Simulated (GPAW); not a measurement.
## The basis that the transmission of a carbon nanotube (5, 5); one C replaced by Si needs

Aim: T(E), conductance and thermopower of a carbon nanotube (5, 5); one C replaced by Si, and what cheaper settings cost in accuracy.

Calculated with GPAW 26.7.0; GPAW LCAO, PAW setups; Landauer transmission from Green's functions with principal layers (ASE), zero bias.

### Step 1. The structure

The cell holds 240 atoms: 239 C and 1 Si. Cell: a = 14.780 Å, b = 14.780 Å, c = 29.514 Å, α = 90.0°, β = 90.0°, γ = 90.0°. Regions: left lead, 100 atoms (100 C); channel, 40 atoms (39 C and 1 Si); right lead, 100 atoms (100 C). Vacuum lies along a and b. The structure is stacked along c, and the current runs across the ab planes.

### Step 2. Single-zeta polarised basis

The second zeta is dropped, the polarisation orbitals stay.

run.py reads:

```python
import json
import numpy as np
from ase import Atoms
from ase.transport.calculators import TransportCalculator
from gpaw import GPAW, FermiDirac
from gpaw.lcao.tools import get_lcao_hamiltonian
from scipy.linalg import eigh

# The junction with lead layers at both ends, along the third cell vector
device = Atoms(
    ['C', 'C', 'C', 'C', 'C', 'C', 'C', 'C', 'C', 'C', 'C', 'C', 'C', 'C', 'C', 'C', 'C', 'C', 'C', 'C', 'C', 'C', 'C', 'C', 'C', 'C', 'C', 'C', 'C', 'C', 'C', 'C', 'C', 'C', 'C', 'C', 'C', 'C', 'C', 'C', 'C', 'C', 'C', 'C', 'C', 'C', 'C', 'C', 'C', 'C', 'C', 'C', 'C', 'C', 'C', 'C', 'C', 'C', 'C', 'C', 'C', 'C', 'C', 'C', 'C', 'C', 'C', 'C', 'C', 'C', 'C', 'C', 'C', 'C', 'C', 'C', 'C', 'C', 'C', 'C', 'C', 'C', 'C', 'C', 'C', 'C', 'C', 'C', 'C', 'C', 'C', 'C', 'C', 'C', 'C', 'C', 'C', 'C', 'C', 'C', 'C', 'C', 'C', 'C', 'C', 'C', 'C', 'C', 'C', 'C', 'C', 'C', 'C', 'Si', 'C', 'C', 'C', 'C', 'C', 'C', 'C', 'C', 'C', 'C', 'C', 'C', 'C', 'C', 'C', 'C', 'C', 'C', 'C', 'C', 'C', 'C', 'C', 'C', 'C', 'C', 'C', 'C', 'C', 'C', 'C', 'C', 'C', 'C', 'C', 'C', 'C', 'C', 'C', 'C', 'C', 'C', 'C', 'C', 'C', 'C', 'C', 'C', 'C', 'C', 'C', 'C', 'C', 'C', 'C', 'C', 'C', 'C', 'C', 'C', 'C', 'C', 'C', 'C', 'C', 'C', 'C', 'C', 'C', 'C', 'C', 'C', 'C', 'C', 'C', 'C', 'C', 'C', 'C', 'C', 'C', 'C', 'C', 'C', 'C', 'C', 'C', 'C', 'C', 'C', 'C', 'C', 'C', 'C', 'C', 'C', 'C', 'C', 'C', 'C', 'C', 'C', 'C', 'C', 'C', 'C', 'C', 'C', 'C', 'C', 'C', 'C', 'C', 'C', 'C', 'C', 'C', 'C', 'C', 'C', 'C', 'C', 'C', 'C', 'C', 'C'],
    positions=[
        [4.07408, 8.09482, 0.61488],
        [4.64743, 9.38259, 0.61488],
        [4.64743, 5.39741, 0.61488],
        [5.69500, 4.45417, 0.61488],
        [7.03565, 10.76143, 0.61488],
        [8.43757, 10.61408, 0.61488],
        [8.43757, 4.16592, 0.61488],
        [9.65835, 4.87074, 0.61488],
        [10.48692, 8.76884, 0.61488],
        [10.78000, 7.39000, 0.61488],
        [4.00000, 7.39000, 1.84463],
        [4.29308, 6.01116, 1.84463],
        [5.12165, 9.90926, 1.84463],
        [6.34243, 10.61408, 1.84463],
        [6.34243, 4.16592, 1.84463],
        [7.74435, 4.01857, 1.84463],
        [9.08500, 10.32583, 1.84463],
        [10.13257, 9.38259, 1.84463],
        [10.13257, 5.39741, 1.84463],
        [10.70592, 6.68518, 1.84463],
        [4.07408, 8.09482, 3.07439],
        [4.64743, 9.38259, 3.07439],
        [4.64743, 5.39741, 3.07439],
        [5.69500, 4.45417, 3.07439],
        [7.03565, 10.76143, 3.07439],
        [8.43757, 10.61408, 3.07439],
        [8.43757, 4.16592, 3.07439],
        [9.65835, 4.87074, 3.07439],
        [10.48692, 8.76884, 3.07439],
        [10.78000, 7.39000, 3.07439],
[... 204 atom lines left out ...]
        [6.34243, 4.16592, 28.89927],
        [7.74435, 4.01857, 28.89927],
        [9.08500, 10.32583, 28.89927],
        [10.13257, 9.38259, 28.89927],
        [10.13257, 5.39741, 28.89927],
        [10.70592, 6.68518, 28.89927]],
    cell=[[14.78, 0.0, 0.0], [0.0, 14.78, 0.0], [0.0, 0.0, 29.51415]],
    pbc=True)

# One principal layer of the lead: the first 60 atoms of the device
lead = Atoms(
    ['C', 'C', 'C', 'C', 'C', 'C', 'C', 'C', 'C', 'C', 'C', 'C', 'C', 'C', 'C', 'C', 'C', 'C', 'C', 'C', 'C', 'C', 'C', 'C', 'C', 'C', 'C', 'C', 'C', 'C', 'C', 'C', 'C', 'C', 'C', 'C', 'C', 'C', 'C', 'C', 'C', 'C', 'C', 'C', 'C', 'C', 'C', 'C', 'C', 'C', 'C', 'C', 'C', 'C', 'C', 'C', 'C', 'C', 'C', 'C'],
    positions=[
        [4.07408, 8.09482, 0.61488],
        [4.64743, 9.38259, 0.61488],
        [4.64743, 5.39741, 0.61488],
        [5.69500, 4.45417, 0.61488],
        [7.03565, 10.76143, 0.61488],
        [8.43757, 10.61408, 0.61488],
        [8.43757, 4.16592, 0.61488],
        [9.65835, 4.87074, 0.61488],
        [10.48692, 8.76884, 0.61488],
        [10.78000, 7.39000, 0.61488],
        [4.00000, 7.39000, 1.84463],
        [4.29308, 6.01116, 1.84463],
        [5.12165, 9.90926, 1.84463],
        [6.34243, 10.61408, 1.84463],
        [6.34243, 4.16592, 1.84463],
        [7.74435, 4.01857, 1.84463],
        [9.08500, 10.32583, 1.84463],
        [10.13257, 9.38259, 1.84463],
        [10.13257, 5.39741, 1.84463],
        [10.70592, 6.68518, 1.84463],
        [4.07408, 8.09482, 3.07439],
        [4.64743, 9.38259, 3.07439],
        [4.64743, 5.39741, 3.07439],
        [5.69500, 4.45417, 3.07439],
        [7.03565, 10.76143, 3.07439],
        [8.43757, 10.61408, 3.07439],
        [8.43757, 4.16592, 3.07439],
        [9.65835, 4.87074, 3.07439],
        [10.48692, 8.76884, 3.07439],
        [10.78000, 7.39000, 3.07439],
        [4.00000, 7.39000, 4.30415],
        [4.29308, 6.01116, 4.30415],
        [5.12165, 9.90926, 4.30415],
        [6.34243, 10.61408, 4.30415],
        [6.34243, 4.16592, 4.30415],
        [7.74435, 4.01857, 4.30415],
        [9.08500, 10.32583, 4.30415],
        [10.13257, 9.38259, 4.30415],
        [10.13257, 5.39741, 4.30415],
        [10.70592, 6.68518, 4.30415],
        [4.07408, 8.09482, 5.53390],
        [4.64743, 9.38259, 5.53390],
        [4.64743, 5.39741, 5.53390],
        [5.69500, 4.45417, 5.53390],
        [7.03565, 10.76143, 5.53390],
        [8.43757, 10.61408, 5.53390],
        [8.43757, 4.16592, 5.53390],
        [9.65835, 4.87074, 5.53390],
        [10.48692, 8.76884, 5.53390],
        [10.78000, 7.39000, 5.53390],
        [4.00000, 7.39000, 6.76366],
        [4.29308, 6.01116, 6.76366],
        [5.12165, 9.90926, 6.76366],
        [6.34243, 10.61408, 6.76366],
        [6.34243, 4.16592, 6.76366],
        [7.74435, 4.01857, 6.76366],
        [9.08500, 10.32583, 6.76366],
        [10.13257, 9.38259, 6.76366],
        [10.13257, 5.39741, 6.76366],
        [10.70592, 6.68518, 6.76366]],
    cell=[[14.78, 0.0, 0.0], [0.0, 14.78, 0.0], [0.0, 0.0, 7.37854]],
    pbc=True)

settings = dict(mode='lcao', basis='szp(dzp)', xc='PBE', h=0.2,
                occupations=FermiDirac(0.1), maxiter=250,
                mixer=dict(beta=0.1, nmaxold=8, weight=100.0),
                convergence=dict(density=0.0001))
energies = np.arange(-2, 2 + 1e-9, 0.05)
eta = 0.0001
n1, n2 = 1, 1
# k and -k transmit alike, so half of the mesh across the current serves
mesh = [(i, j) for i in range(n1) for j in range(n2) if (i, j) <= (-i % n1, -j % n2)]
weights = np.array([1 if (i, j) == (-i % n1, -j % n2) else 2 for i, j in mesh]) / (n1 * n2)


def ground_state(atoms, size, txt):
    atoms.calc = GPAW(kpts={'size': size, 'gamma': True}, symmetry={'tolerance': 1e-3}, txt=txt, **settings)
    atoms.get_potential_energy()
    return atoms.calc.get_fermi_level()


def blocks(atoms, fermi, points, nz, cells):
    """H - E_F S and S between cell 0 and the cells above it, at each point across the current."""
    kz = np.arange(nz) / nz
    calc = atoms.calc.fixed_density(kpts=[(*k, z) for k in points for z in kz], symmetry='off', txt=None)
    H, S = get_lcao_hamiltonian(calc)
    H = (H - fermi * S).reshape(len(H), len(points), nz, *S.shape[1:])
    S = S.reshape(H.shape[1:])
    phases = [np.exp(-2j * np.pi * kz * R) / nz for R in cells]
    return [(np.einsum('skzij,z->ksij', H, p), np.einsum('kzij,z->kij', S, p)) for p in phases]


def pair(a, b):
    return np.block([[a, b], [b.T.conj(), a]])


def count_channels(h, s, cells, nk=240):
    """Half the number of times that the lead's bands cross each energy, unfolded to its shortest repeat."""
    b = len(h) // cells
    bands = []
    for k in (np.arange(nk + 1) + 0.5) / nk:
        hk, sk = h[:b, :b].copy(), s[:b, :b].copy()
        for R in range(1, cells):
            phase, block = np.exp(2j * np.pi * k * R), slice(R * b, (R + 1) * b)
            hk += h[:b, block] * phase + (h[:b, block] * phase).T.conj()
            sk += s[:b, block] * phase + (s[:b, block] * phase).T.conj()
        w, u = eigh(sk)
        x = u[:, w > 1e-5] / w[w > 1e-5]**0.5  # drop near-dependent combinations
        bands.append(np.r_[eigh(x.T.conj() @ hk @ x, eigvals_only=True), [1e9] * (w <= 1e-5).sum()])
    below = np.array(bands)[:, :, None] < energies
    return (below[1:] != below[:-1]).sum((0, 1)) / 2


fermi_lead = ground_state(lead, (1, 1, 15), 'lead.txt')
fermi_device = ground_state(device, (1, 1, 3), 'device.txt')
T, channels, eigen, tail, misfit, shifts = [], [], [], 0.0, 0.0, []
for first in range(0, len(mesh), 1):
    points = [(i / n1, j / n2) for i, j in mesh[first:first + 1]]
    (H0k, S0k), (H1k, S1k), (H2k, _) = blocks(lead, fermi_lead, points, 5, range(3))
    [(Hk, Sk)] = blocks(device, fermi_device, points, 2, [0])
    tail = max(tail, abs(H2k).max())
    for H0, S0, H1, S1, H, S in zip(H0k, S0k, H1k, S1k, Hk, Sk):
        n = len(S0)
        # Shift the lead onto the potential of the device's first layer
        shift = ((H[:, 0, 0] - H0[:, 0, 0]) / S0[0, 0]).real.mean()
        shifts.append(shift)
        misfit = max(misfit, abs(H[:, :n, :n] - H0 - shift * S0).max())
        Tk, Ck, Ek = [], [], []
        for s in range(len(H)):
            t = s % len(H0)  # a lead without moments serves both spins
            h1, s1 = pair(H0[t] + shift * S0, H1[t] + shift * S1), pair(S0, S1)
            leads = dict(h1=h1, s1=s1, energies=energies, eta=eta, eta1=eta, eta2=eta)
            calc = TransportCalculator(h=H[s], s=S, eigenchannels=3, **leads)
            Tk.append(calc.get_transmission())
            Ek.append(np.sort(calc.eigenchannels_ne, axis=0)[::-1])
            Ck.append(count_channels(h1, s1, 6))
        T.append(Tk)
        channels.append(Ck)
        eigen.append(Ek)
T, channels = np.array(T), np.array(channels)
mean, open_channels = np.einsum('kse,k->se', T, weights), np.einsum('kse,k->se', channels, weights)

print(f'basis functions: device {len(S)}, principal layer {n}')
print(f'Fermi level: lead {fermi_lead:.4f} eV, device {fermi_device:.4f} eV; lead shifted by {np.mean(shifts):.4f} eV')
print(f'largest coupling past the next layer {tail:.2e} eV, largest misfit of the first layer {misfit:.3f} eV')
print('  E-E_F (eV)   ' + 'T (one spin)  channels')
for e, t, c in zip(energies, mean.T, open_channels.T):
    print(f'{e:10.3f}  ', *[f'{x:11.4e}' for x in t], *[f'{x:9.4f}' for x in c])

kT = 8.617333e-5 * 500
fine = np.linspace(energies[0], energies[-1], 4001)
both = np.exp(np.interp(fine, energies, np.log(np.maximum(mean.sum(0) * 2 / len(mean), 1e-30))))
fermi = lambda mu: 1 / (1 + np.exp(np.clip((fine - mu) / kT, -200, 200)))
slope = fermi(0) * (1 - fermi(0)) / kT
G = np.trapezoid(both * slope, fine) / 2
seebeck = -np.trapezoid(both * slope * fine, fine) / (2 * G * 500) * 1e6
print(f'conductance at 500 K: {G:.5g} G0 a cell; thermopower {seebeck:.4g} uV/K')
bias = [0.1, 0.2, 0.5, 1.0, 1.5, 2.0]
current = [38.74 * np.trapezoid(both * (fermi(V / 2) - fermi(-V / 2)), fine) for V in bias]
for V, I in zip(bias, current):
    print(f'current from the zero-bias T(E) at {V} V: {I:.5g} uA')
zero = abs(energies).argmin()
json.dump(dict(energies=energies.tolist(), T=mean.tolist(), channels=open_channels.tolist(), G=G, seebeck=seebeck,
               bias=bias, current=current, tail=tail, misfit=misfit, shift=np.mean(shifts), n_device=len(S), n_lead=n,
               fermi=[fermi_lead, fermi_device], energy=device.get_potential_energy(),
               moments=device.get_magnetic_moments().tolist(), mesh=mesh, weights=weights.tolist(),
               T_k=T[:, :, zero].tolist(), eigen=np.array(eigen[0]).tolist()), open('result.json', 'w'))
```

The run is started by

```bash
OMP_NUM_THREADS=1 OPENBLAS_NUM_THREADS=1 python run.py
```

What it wrote:

```text
basis functions: device 2160, principal layer 540
Fermi level: lead -2.5830 eV, device -2.5465 eV; lead shifted by -0.0037 eV
largest coupling past the next layer 4.46e-15 eV, largest misfit of the first layer 0.015 eV
  E-E_F (eV)   T (one spin)  [channel counts left out]
    -2.000    4.8059e+00
    -1.950    4.8350e+00
    -1.900    4.8903e+00
    -1.850    5.3089e+00
    -1.800    5.4283e+00
    -1.750    5.4655e+00
    -1.700    5.4752e+00
    -1.650    5.4675e+00
    -1.600    5.4410e+00
    -1.550    5.3837e+00
    -1.500    5.2516e+00
    -1.450    4.5465e+00
    -1.400    1.0342e+00
    -1.350    1.7300e+00
    -1.300    1.8486e+00
    -1.250    1.8896e+00
[...]
1.650    8.5432e+00
     1.700    7.9392e+00
     1.750    8.0851e+00
     1.800    8.1729e+00
     1.850    8.2261e+00
     1.900    8.2613e+00
     1.950    8.2858e+00
     2.000    8.3031e+00
conductance at 500 K: 1.9699 G0 a cell; thermopower -0.03256 uV/K
current from the zero-bias T(E) at 0.1 V: 15.263 uA
current from the zero-bias T(E) at 0.2 V: 30.526 uA
current from the zero-bias T(E) at 0.5 V: 76.301 uA
current from the zero-bias T(E) at 1.0 V: 152.52 uA
current from the zero-bias T(E) at 1.5 V: 228.61 uA
current from the zero-bias T(E) at 2.0 V: 304.62 uA
```

The job ended after 64 min (1 thread of Arm Neoverse V2, shared host; peak memory 4.7 GiB).

This step gave:

```yaml
conductance: 1.970 G₀
largest_coupling_past_the_next_principal_layer: 4.46e-15 eV
largest_misfit_of_the_first_principal_layer: 0.01530 eV
shift_that_aligns_the_lead: -0.003734 eV
basis_functions_of_the_junction: 2160
basis_functions_of_a_principal_layer: 540
transmission_at_the_fermi_level_one_spin: 1.969
```

One spin. The transmission, zone mean by energy, zero at the Fermi level:

energy (eV), transmission, zone mean and a bar from the least value:
```
    -2.00       4.81 #############
    -1.90       4.89 #############
    -1.80       5.43 ###############
    -1.70       5.48 ################
    -1.55       5.38 ###############
    -1.45       4.55 ############
    -1.35       1.73 
    -1.25       1.89 #
    -1.15       1.92 #
    -1.05       1.94 #
    -0.90       1.95 #
    -0.80       1.95 #
    -0.70       1.96 #
    -0.60       1.96 #
    -0.50       1.96 #
    -0.40       1.96 #
    -0.25       1.97 #
    -0.15       1.97 #
    -0.05       1.97 #
     0.00       1.97 #
     0.05       1.97 #
     0.15       1.97 #
     0.25       1.97 #
     0.40       1.97 #
     0.50       1.97 #
     0.60       1.97 #
     0.70       1.97 #
     0.80       1.97 #
     0.90       1.97 #
     1.05       1.96 #
     1.15       1.88 #
     1.25       4.88 #############
     1.35       8.82 ##############################
     1.45       8.91 ##############################
     1.50       8.92 ##############################
     1.55       8.88 ##############################
     1.70       7.94 ##########################
     1.80       8.17 ###########################
     1.90       8.26 ###########################
     2.00       8.30 ###########################
```

Not self-consistent under bias; the bias window is split evenly. The current through one cell, from the zero-bias transmission by bias:

| bias (V) | current through one cell, from the zero-bias transmission (μA) |
| --- | --- |
| 0.100 | 15.3 |
| 0.200 | 30.5 |
| 0.500 | 76.3 |
| 1.000 | 153 |
| 1.500 | 229 |
| 2.000 | 305 |

The transmission of the three most open eigenchannels by energy, zero at the Fermi level:

```
energy (eV)  channel 1  channel 2  channel 3
      -2.00      0.999      0.999      0.997
      -1.85      0.999      0.998      0.997
      -1.70      0.999      0.998      0.997
      -1.60      0.999      0.997      0.996
      -1.45      0.999      0.995      0.967
      -1.30      0.998      0.851     1.1e-9
      -1.15      0.998      0.925    1.6e-11
      -1.05      0.998      0.940    2.8e-12
      -0.90      0.998      0.951          0
      -0.75      0.998      0.958          0
      -0.60      0.998      0.962          0
      -0.50      0.998      0.965          0
      -0.35      0.998      0.968          0
      -0.20      0.998      0.970          0
      -0.05      0.998      0.972          0
       0.00      0.998      0.971          0
       0.05      0.998      0.973          0
       0.20      0.998      0.973          0
       0.35      0.997      0.973          0
       0.50      0.997      0.973          0
       0.60      0.996      0.973          0
       0.75      0.995      0.973    3.0e-12
       0.90      0.992      0.975    4.1e-11
       1.05      0.984      0.976     4.7e-9
       1.15      0.998      0.881     1.9e-5
       1.30      0.999      0.997      0.997
       1.45      0.999      0.998      0.998
       1.60      0.999      0.998      0.998
       1.70      0.999      0.998      0.998
       1.85      0.999      0.999      0.999
       2.00      0.999      0.999      0.999
```

Couplings past the next layer reach 4.5e-15 eV, small enough to drop; the matrix elements of the cell's first layer differ from the bulk lead's by up to 0.015 eV. That layer keeps its own values in the calculation, and only beyond it is the lead taken as perfect.

(Continued in part 2 of 3.)

[Logs are printed without paths, hosts, clocks, repeated set-up lines and the standing remarks that a program may print on its own settings, such as how far it seeks lower states.]

[Hosts, paths, dates, database ids (printed as entryN), source tags and the programs' standing remarks are cut or masked in the printed files.]
